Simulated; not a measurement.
# The puckered GeSe monolayer under a gate

Wanted: Fermi level and gate voltage of the puckered GeSe monolayer as it is charged.

Main program and level: unnamed code; plane-wave DFT, PBE-D3(BJ), built-in PAW.

## (1) The structure

The cell holds 4 atoms: 2 Ge and 2 Se. Its edges and angles: a = 4.260 Å, b = 3.980 Å, c = 36.196 Å, α = 90.0°, β = 90.0°, γ = 90.0°. Vacuum lies along c.

## (2) Relaxation

The starting cell is a guess, so the in-plane lattice and the atoms are relaxed first, with the slab cut off from its images along the normal.

File input.yaml:

```yaml
crystal:
  lattice:
    - [4.26, 0.0, 0.0]
    - [0.0, 3.98, 0.0]
    - [0.0, 0.0, 36.1959999996]
  atoms:
    - { symbol: Ge, position: [0.06, 0.0, 0.4641396839] }
    - { symbol: Se, position: [0.44, 0.5, 0.4669024202] }
    - { symbol: Se, position: [0.94, 0.0, 0.5330975798] }
    - { symbol: Ge, position: [0.56, 0.5, 0.5358603161] }
  periodic: [true, true, false]
kpoints:
  mp_grid: { grid: [8, 8, 1] }
hamiltonian:
  xc: pbe
  dispersion: d3bj
scf:
  occupations: { method: fermi_dirac, width: 0.05 }
  convergence: { dr2_threshold: 1.0e-09 }
relax:
  f_tol: 0.004
  max_steps: 90
  cell: {}
output:
  write_potential: true
  write_density: true
  volumetric_format: npy
```

Run with:

```console
> dft run input.yaml --threads 4 --pin off --max-ram 16384MiB --backend cpu --events-out ev --progress --plain --runs-dir out
```

Numbers of over 12 decimals in the logs are rounded to 6 here.

The program printed:

```text
Warning: relax.cell: scf.convergence.dr2_threshold = 1e-9 eV is looser than the 2.52112678915e-10 eV advised for a relaxation that steers and ends on the stress (1e-10 eV for each atom of the cell: 4, times the square of relax.cell.stress_2d_tol = 0.05 N/m over 12.6 Å (the atoms' height at the walk's start and 5 Å past either face), 3.970e-2 GPa, over a crystal's default 0.05). What an SCF threshold leaves in a stress goes as its square root, and in the free energy as the threshold itself, and one threshold admits the most on a small cell: [figures from the program's tests cut] Set scf.convergence.dr2_threshold to 2.52112678915e-10 eV or tighter. [rest of the remark cut]
Engine: dft, x86_64-unknown-linux-gnu
Pseudopotentials: kind: paw
Pseudopotential: Ge, paw, valence charge 14, recommended cutoff 420 eV (normal), Ge.paw
Pseudopotential: Se, paw, valence charge 16, recommended cutoff 420 eV (normal), Se.paw
Functional definition: PBE
  parameter kappa = 0.804
  parameter beta = 0.066725
  exchange = pbe_x(kappa = kappa, mu = beta*pi^2/3)
  correlation = pbe_c(beta = beta)
Crystal: 4 atoms, lattice volume = 613.696 Å³
Basis set: ecut = 420 eV, 12031 PW (Γ), exchange–correlation on 60×54×486 points (8 copies of the dense FFT grid, shifted against one another)
Bands: 36, of which v1, the nominal top of the filled ones, is band 30 counted from 1 (29 counted from 0)
Symmetry: 4 space group operations
Space group: Pmn21 (ITA 31), of the structure as read, at distance tolerance 8.5e-5 Å
k-points: 25 of 64 (time reversal used)
Non-local potential: Ge, projectors of the file, l = 0: 2, l = 1: 2, l = 2: 3, l = 3: 1
Non-local potential: Se, projectors of the file, l = 0: 2, l = 1: 2, l = 2: 3, l = 3: 1
PAW form: soft (Blöchl's): semilocal exchange-correlation on the pseudo side does not see the compensation charge
PAW one-centre angular grid: Ge, 590 points (default); XC on 64 Gauss nodes
PAW one-centre angular grid: Se, 590 points (default); XC on 64 Gauss nodes
Initial density: superposition of atomic densities (neutral atoms: chi_scale 0, normalization atom), corrected by the library's trained network
Initial wavefunctions: pseudopotential atomic-orbital guess
Functional: x = pbe(κ = 0.804, μ = 0.219515), c = pbe(β = 0.066725)
SCF iter   1: F=—  HF=-19529.791946 eV  |F-HF|=—  |Δ(HF+E_count)|=         —  Δρ=8.82e-4  dr2=1.17e-2  ethr=1.77e-3  ⟨swp⟩=9.8  Hψ=4303  notcnv=0
preconditioner: auto → Resta (q_TF=auto, 1.852 Å⁻¹)  ε∞=1.6  [insulator: Δε(μ)=1.334 eV  Ē_g=9.029 eV  σ=0.050 eV  W_gap=1.00  n_scr=68 (ndim 8)  ℏωp=6.7 eV  f_vac=0.813  D(μ)=0.00/eV (n_scr^D=0)  ε∞_Penn≈1.6  vacuum switching on, ρ_ref=5.9e-3 e/Å³]
SCF iter   2: F=—  HF=-19529.786606 eV  |F-HF|=—  |Δ(HF+E_count)|=   5.34e-3  Δρ=4.08e-4  dr2=1.48e-3  ethr=1.95e-5  ⟨swp⟩=3.1  Hψ=1945  notcnv=0  defer=27
SCF iter   3: F=—  HF=-19529.786894 eV  |F-HF|=—  |Δ(HF+E_count)|=   2.88e-4  Δρ=1.30e-4  dr2=2.33e-4  ethr=2.47e-6  ⟨swp⟩=2.9  Hψ=1576  notcnv=0  defer=27
SCF iter   4: F=—  HF=-19529.786960 eV  |F-HF|=—  |Δ(HF+E_count)|=   6.58e-5  Δρ=3.95e-5  dr2=1.88e-5  ethr=3.89e-7  ⟨swp⟩=2.4  Hψ=1198  notcnv=0  defer=27
SCF iter   5: F=—  HF=-19529.786993 eV  |F-HF|=—  |Δ(HF+E_count)|=   3.26e-5  Δρ=1.46e-5  dr2=1.13e-6  ethr=3.14e-8  ⟨swp⟩=3.6  Hψ=1651  notcnv=0  defer=27
SCF iter   6: F=—  HF=-19529.787074 eV  |F-HF|=—  |Δ(HF+E_count)|=   8.09e-5  Δρ=5.62e-6  dr2=1.69e-7  ethr=1.88e-9  ⟨swp⟩=3.0  Hψ=1505  notcnv=0  defer=27
SCF iter   7: F=—  HF=-19529.787074 eV  |F-HF|=—  |Δ(HF+E_count)|=   2.40e-7  Δρ=9.77e-7  dr2=4.74e-9  ethr=2.81e-10  ⟨swp⟩=3.0  Hψ=1634  notcnv=0  defer=27
SCF iter   8: F=—  HF=-19529.787074 eV  |F-HF|=—  |Δ(HF+E_count)|=   1.50e-8  Δρ=3.11e-7  dr2=1.01e-9  ethr=1.67e-12  ⟨swp⟩=11.1  Hψ=6103  notcnv=0
SCF iter   9: F=-19529.787074 eV  HF=-19529.787074 eV  |F-HF|=2.83e-9  |Δ(HF+E_count)|=   2.22e-9  Δρ=1.04e-7  dr2=5.35e-11  ethr=1.67e-12  ⟨swp⟩=8.6  Hψ=4678  notcnv=0
SCF 1 converged in 9 iterations: F = -19529.787074 eV  dr2 = 5.35e-11
  greatest PAW one-centre occupation: 1.000 electrons in one spin orbital (limit 2), on the Se atom at site 2 (counted from 0), in its partial waves of l = 2
relax step   1: F+E_penalty+E_count = -19529.78707398 eV  Δ(F+E_penalty+E_count) = +0.000e0 eV  max|allowed force component| = 4.965e-1 eV/Å  Δτ_max = 0.0000 Å  P = +0.873 N/m  Ω = 613.696 Å³  fix = [c, alpha, beta]  reactions: c +0.000 N/m  (9 SCF iters, accepted)
Crystal: 4 atoms, lattice volume = 606.477 Å³
Basis set: ecut = 420 eV, 11899 PW (Γ), exchange–correlation on 60×54×486 points (8 copies of the dense FFT grid, shifted against one another)
Initial density: handed on by an earlier stage of this run
Initial wavefunctions: those handed on with the density
iter 1 solved again at ethr=4.02e-5 eV; its pass at ethr=3.10e-3 eV (dr2=2.41e-2 eV) is discarded
SCF iter   1: F=—  HF=-19529.860642 eV  |F-HF|=—  |Δ(HF+E_count)|=         —  Δρ=1.70e-3  dr2=2.36e-2  ethr=4.02e-5  ⟨swp⟩=2.2  Hψ=5345  notcnv=0
preconditioner: auto → Resta (q_TF=auto, 1.855 Å⁻¹)  ε∞=1.6  [insulator: Δε(μ)=1.222 eV  Ē_g=8.926 eV  σ=0.050 eV  W_gap=1.00  n_scr=68 (ndim 8)  ℏωp=6.7 eV  f_vac=0.814  D(μ)=0.00/eV (n_scr^D=0)  ε∞_Penn≈1.6  vacuum switching on, ρ_ref=5.8e-3 e/Å³]
SCF iter   2: F=—  HF=-19529.855487 eV  |F-HF|=—  |Δ(HF+E_count)|=   5.16e-3  Δρ=7.66e-4  dr2=2.95e-3  ethr=3.93e-5  ⟨swp⟩=2.0  Hψ=1219  notcnv=0
SCF iter   3: F=—  HF=-19529.855375 eV  |F-HF|=—  |Δ(HF+E_count)|=   1.12e-4  Δρ=2.89e-4  dr2=4.85e-4  ethr=4.91e-6  ⟨swp⟩=3.6  Hψ=1919  notcnv=0
SCF iter   4: F=—  HF=-19529.855393 eV  |F-HF|=—  |Δ(HF+E_count)|=   1.78e-5  Δρ=7.13e-5  dr2=2.29e-5  ethr=8.08e-7  ⟨swp⟩=3.3  Hψ=1705  notcnv=0
SCF iter   5: F=—  HF=-19529.855398 eV  |F-HF|=—  |Δ(HF+E_count)|=   5.72e-6  Δρ=1.54e-5  dr2=1.15e-6  ethr=3.81e-8  ⟨swp⟩=3.7  Hψ=1940  notcnv=0
SCF iter   6: F=—  HF=-19529.855480 eV  |F-HF|=—  |Δ(HF+E_count)|=   8.20e-5  Δρ=3.76e-6  dr2=5.64e-8  ethr=1.92e-9  ⟨swp⟩=2.8  Hψ=1767  notcnv=0
SCF iter   7: F=—  HF=-19529.855481 eV  |F-HF|=—  |Δ(HF+E_count)|=   1.15e-7  Δρ=1.06e-6  dr2=6.19e-9  ethr=9.40e-11  ⟨swp⟩=3.5  Hψ=1977  notcnv=0
SCF iter   8: F=-19529.855481 eV  HF=-19529.855481 eV  |F-HF|=2.50e-9  |Δ(HF+E_count)|=   2.16e-8  Δρ=2.99e-7  dr2=4.76e-10  ethr=1.67e-12  ⟨swp⟩=10.9  Hψ=5863  notcnv=0
SCF 2 converged in 8 iterations: F = -19529.855481 eV  dr2 = 4.76e-10
  greatest PAW one-centre occupation: 1.000 electrons in one spin orbital (limit 2), on the Se atom at site 1 (counted from 0), in its partial waves of l = 2
[...]
SCF iter   2: F=—  HF=-19529.863315 eV  |F-HF|=—  |Δ(HF+E_count)|=   1.10e-3  Δρ=8.93e-4  dr2=2.70e-3  ethr=2.08e-5  ⟨swp⟩=2.0  Hψ=1138  notcnv=0
SCF iter   3: F=—  HF=-19529.863535 eV  |F-HF|=—  |Δ(HF+E_count)|=   2.21e-4  Δρ=2.49e-4  dr2=7.55e-4  ethr=4.51e-6  ⟨swp⟩=3.6  Hψ=1903  notcnv=0
SCF iter   4: F=—  HF=-19529.863354 eV  |F-HF|=—  |Δ(HF+E_count)|=   1.82e-4  Δρ=4.15e-5  dr2=7.36e-6  ethr=1.26e-6  ⟨swp⟩=3.7  Hψ=1810  notcnv=0
SCF iter   5: F=—  HF=-19529.863347 eV  |F-HF|=—  |Δ(HF+E_count)|=   7.00e-6  Δρ=1.14e-5  dr2=1.41e-6  ethr=1.23e-8  ⟨swp⟩=3.0  Hψ=1812  notcnv=0
SCF iter   6: F=—  HF=-19529.863428 eV  |F-HF|=—  |Δ(HF+E_count)|=   8.15e-5  Δρ=3.85e-6  dr2=1.01e-7  ethr=2.36e-9  ⟨swp⟩=2.6  Hψ=1207  notcnv=0
SCF iter   7: F=—  HF=-19529.863428 eV  |F-HF|=—  |Δ(HF+E_count)|=   9.39e-8  Δρ=1.01e-6  dr2=1.02e-8  ethr=1.68e-10  ⟨swp⟩=3.0  Hψ=1870  notcnv=0
SCF iter   8: F=-19529.863428 eV  HF=-19529.863428 eV  |F-HF|=2.05e-9  |Δ(HF+E_count)|=   1.82e-8  Δρ=2.83e-7  dr2=3.50e-10  ethr=1.67e-12  ⟨swp⟩=8.8  Hψ=6626  notcnv=0
SCF 3 converged in 8 iterations: F = -19529.863428 eV  dr2 = 3.50e-10
relax step   3: F+E_penalty+E_count = -19529.86342842 eV  Δ(F+E_penalty+E_count) = -7.948e-3 eV  max|allowed force component| = 8.307e-2 eV/Å  Δτ_max = 0.0864 Å  P = -0.012 N/m  Ω = 608.574 Å³  energy of the carried Pulay correction = +9.312e-5 eV  fix = [c, alpha, beta]  reactions: c +0.000 N/m  (8 SCF iters, accepted)
[...]
relax step   4: F+E_penalty+E_count = -19529.86631932 eV  Δ(F+E_penalty+E_count) = -2.891e-3 eV  max|allowed force component| = 1.615e-2 eV/Å  Δτ_max = 0.0341 Å  P = +0.072 N/m  Ω = 608.729 Å³  energy of the carried Pulay correction = +9.029e-5 eV  fix = [c, alpha, beta]  reactions: c +0.000 N/m  (7 SCF iters, accepted)
[...]
relax step   5: F+E_penalty+E_count = -19529.86656510 eV  Δ(F+E_penalty+E_count) = -2.458e-4 eV  max|allowed force component| = 9.757e-3 eV/Å  Δτ_max = 0.0080 Å  P = +0.173 N/m  Ω = 606.608 Å³  energy of the carried Pulay correction = +1.291e-4 eV  fix = [c, alpha, beta]  reactions: c +0.000 N/m  (7 SCF iters, accepted)
[...]
relax step   6: F+E_penalty+E_count = -19529.86705049 eV  Δ(F+E_penalty+E_count) = -4.854e-4 eV  max|allowed force component| = 3.576e-3 eV/Å  Δτ_max = 0.0037 Å  P = +0.056 N/m  Ω = 607.923 Å³  energy of the carried Pulay correction = +1.050e-4 eV  fix = [c, alpha, beta]  reactions: c +0.000 N/m  (6 SCF iters, accepted)
[...]
relax step   7: F+E_penalty+E_count = -19529.86717857 eV  Δ(F+E_penalty+E_count) = -1.281e-4 eV  max|allowed force component| = 3.434e-4 eV/Å  Δτ_max = 0.0024 Å  P = +0.002 N/m  Ω = 608.427 Å³  energy of the carried Pulay correction = +9.580e-5 eV  fix = [c, alpha, beta]  reactions: c +0.000 N/m  (6 SCF iters, accepted)
Initial wavefunctions: pseudopotential atomic-orbital guess (no wavefunctions were taken with the density)
iter 1 solved again at ethr=1.62e-7 eV; its pass at ethr=3.10e-3 eV (dr2=9.71e-5 eV) is discarded
SCF iter   1: F=—  HF=-19529.867024 eV  |F-HF|=—  |Δ(HF+E_count)|=         —  Δρ=2.10e-6  dr2=1.09e-8  ethr=1.62e-7  ⟨swp⟩=5.8  Hψ=7311  notcnv=0
eigensolver tolerance schedule: the retry pair's looser diagonalisation over-reported the residual by 8921.09 of it (diagonalisation noise at 0.87 of the residual, at the tolerance the schedule requests for it); recorded, not acted on — ethr = c·dr2/N_el stays at c = 1.0e-1
preconditioner: auto → Resta (q_TF=auto, 1.854 Å⁻¹)  ε∞=1.6  [insulator: Δε(μ)=1.186 eV  Ē_g=8.900 eV  σ=0.050 eV  W_gap=1.00  n_scr=68 (ndim 8)  ℏωp=6.7 eV  f_vac=0.815  D(μ)=0.00/eV (n_scr^D=0)  ε∞_Penn≈1.6  vacuum switching on, ρ_ref=5.7e-3 e/Å³]
SCF iter   2: F=—  HF=-19529.867087 eV  |F-HF|=—  |Δ(HF+E_count)|=   6.29e-5  Δρ=1.45e-6  dr2=7.02e-9  ethr=1.81e-11  ⟨swp⟩=5.0  Hψ=2942  notcnv=0
SCF iter   3: F=—  HF=-19529.867087 eV  |F-HF|=—  |Δ(HF+E_count)|=   2.74e-9  Δρ=6.25e-7  dr2=1.15e-9  ethr=1.17e-11  ⟨swp⟩=2.5  Hψ=1195  notcnv=0
SCF iter   4: F=-19529.867087 eV  HF=-19529.867087 eV  |F-HF|=1.09e-10  |Δ(HF+E_count)|=  6.69e-10  Δρ=1.02e-7  dr2=8.36e-11  ethr=1.67e-12  ⟨swp⟩=15.2  Hψ=6263  notcnv=0
SCF 8 converged in 4 iterations: F = -19529.867087 eV  dr2 = 8.36e-11
relax step   8: F+E_penalty+E_count = -19529.86708725 eV  Δ(F+E_penalty+E_count) = +9.132e-5 eV  max|allowed force component| = 3.600e-4 eV/Å  Δτ_max = 0.0000 Å  P = +0.001 N/m  Ω = 608.427 Å³  fix = [c, alpha, beta]  reactions: c +0.000 N/m  stress off target by 1.14e-2 N/m on what of the cell is left free  SCF on the basis re-selected at this cell (its energy is not comparable with the rows above)  (4 SCF iters)
basis re-selected at this cell: Δ(F+E_penalty+E_count) = +9.132e-5 eV, ΔP = -0.000 N/m vs the last step (what re-selecting the basis moved, of the pressure what is left beyond the Pulay correction that the steps carried, after the strain that the cell walked since its last selection, with what the two solves' SCF thresholds leave and, on support functions, any second-order correction that the steps lacked; it is no m [...]
SCF converged after 4 iterations
Free energy (F): -19529.867087 eV
Harris-Foulkes:  -19529.867087 eV  (|F-HF|=1.09e-10)
Internal energy: -19529.867086 eV  (E = F + TS)
E sigma→0 (E₀):  -19529.867087 eV
Entropy (-TS):   -0.000001 eV (-0.000 meV/atom)
Fermi energy:    -3.921935 eV
--- Per-component energies (eV) ---
  E_band       = -1825.171694
  E_kinetic    = 454.187703
  E_local      = -155054.180172  (includes V_loc(G=0)·N_el)
  E_nonlocal   = -363.438528
  E_hartree    = 76815.122673
  E_xc         = -358.168738
  E_vxc        = -323.086394  (∫ρ·V_xc dr)
  E_paw        = -7851.955106  (= ΣΔE_a)
  E_vpaw       = -168.897614  (= ΣTr[D̂ρ^β])
  E_aug_tail   = -0.000618  (compensation charges beyond the density's cutoff)
  E_ewald      = 66829.507235
  E_disp       = -0.941535  (pairwise vdW)
  E_smearing   = -0.000001  (= −TS)
  E_closure    = -0.000000  (closes the sum)
  Σ components = -19529.867087   (vs F -19529.867087, Δ=0.00e0)
--- Forces (eV/Å), atoms counted from 1 ---
  atom   1  Ge     0.00024206     0.00000000    -0.00010226
  atom   2  Se    -0.00024155     0.00000000    -0.00036005
  atom   3  Se    -0.00024155     0.00000000     0.00036005
  atom   4  Ge     0.00024206     0.00000000     0.00010226
  max |Σ_I F_I| component: 1.03e-6 eV/Å
--- 2D stress c σ (N/m, compression-positive) ---
       -0.008571      -0.000000      -0.000000
       -0.000000       0.011419       0.000000
       -0.000000       0.000000       0.000000
  P = ½ c Tr σ = 0.0014 N/m
--- Band table (eV; the first three rows and the last of 25) ---
  k-point 0: bands = [... 26 lower, -7.7691, -6.3965, -6.3672, -5.2659, -2.9399, -1.7013, -1.0152, -0.4375, ... 2 higher]
  k-point 1: bands = [... 26 lower, -7.6430, -6.5137, -5.9807, -5.3130, -2.9173, -1.3448, -1.2710, -0.9481, ... 2 higher]
  k-point 2: bands = [... 26 lower, -7.3134, -6.4244, -5.5082, -5.4487, -2.7685, -2.4574, -1.9036, -1.1741, ... 2 higher]
  k-point 24: bands = [... 26 lower, -8.2511, -8.2511, -6.3668, -6.3668, -1.3297, -1.3297, 0.5774, 0.5774, ... 2 higher]
  the weakly bound empty levels are not read free of the cell's end (no_gap_told)
--- Relaxed structure (7 steps of the walk, 7 accepted, 1 SCFs on fresh bases) ---
  F+E_penalty+E_count = -19529.86708725 eV   max|allowed force component| = 3.600e-4 eV/Å   (the final SCF, on the basis selected at the relaxed cell)
  cell:  # Å, volume = 608.4274 Å³
    - [4.247048, 0, 0]
    - [0, 3.957865, 0]
    - [0, 0, 36.1959999996]
  atoms:
    - { symbol: Ge, position: [0.041662, 1.181286092068285e-18, 0.466480] }
    - { symbol: Se, position: [0.458338, 0.500000, 0.464198] }
    - { symbol: Se, position: [0.958338, 1.3653257936246345e-18, 0.535802] }
    - { symbol: Ge, position: [0.541662, 0.500000, 0.533520] }
```

The job ended after 62 s (4 threads of AMD EPYC 7R13 (Zen 3), shared host; peak memory 1.2 GiB).

The steps of the relaxation:

```
step  energy less that of the first step (eV)  largest force component (eV/Å)  volume (Å³)
   1                                   0.0000                          0.4965       613.70
   2                                  -0.0684                          0.1646       606.48
   3                                  -0.0764                          0.0831       608.57
   4                                  -0.0792                          0.0161       608.73
   5                                  -0.0795                          0.0098       606.61
   6                                  -0.0800                          0.0036       607.92
   7                                  -0.0801                          0.0003       608.43
  8*                                  -0.0800                          0.0004       608.43
```

Relaxation steps marked * repeat the geometry before them on a plane-wave basis chosen anew for their cell, so energy and pressure can jump there.

Forces are held to the 4 operations that the run works with; a distortion that breaks them can't arise in this run.

```
cell as run  before  after  change
      a (Å)   4.260  4.247  -0.3 %
      b (Å)   3.980  3.958  -0.6 %
```

The atoms that moved most (Å, along periodic axes as changes of fractional coordinates times the final cell, across vacuum about the mean position):

```
atom      dx     dy      dz  length
 Se2   0.078  0.000  -0.098   0.125
 Se3   0.078  0.000   0.098   0.125
 Ge4  -0.078  0.000  -0.085   0.115
 Ge1  -0.078  0.000   0.085   0.115
```

The relaxed structure:

```xyz
4
Lattice="4.2470 0.0000 0.0000 0.0000 3.9579 0.0000 0.0000 0.0000 36.1960" Properties=species:S:1:pos:R:3
Ge    0.1769    0.0000   16.8847
Se    1.9466    1.9789   16.8021
Se    4.0701    0.0000   19.3939
Ge    2.3005    1.9789   19.3113
```

The lattice constant a goes from 4.260 to 4.247 Å.

[end of part 1 of 4]

[Logs are printed without paths, hosts, clocks, repeated set-up lines and the standing remarks that a program may print on its own settings, such as how far it seeks lower states.]

[Hosts, paths, dates, database ids (printed as entryN), source tags and the programs' standing remarks are cut or masked in the printed files.]

[Maps of the electrostatic potential energy from the program leave out the sawtooth potential of an applied field or a dipole correction, so their vacuum need not be flat; planar profiles and work functions include it.]
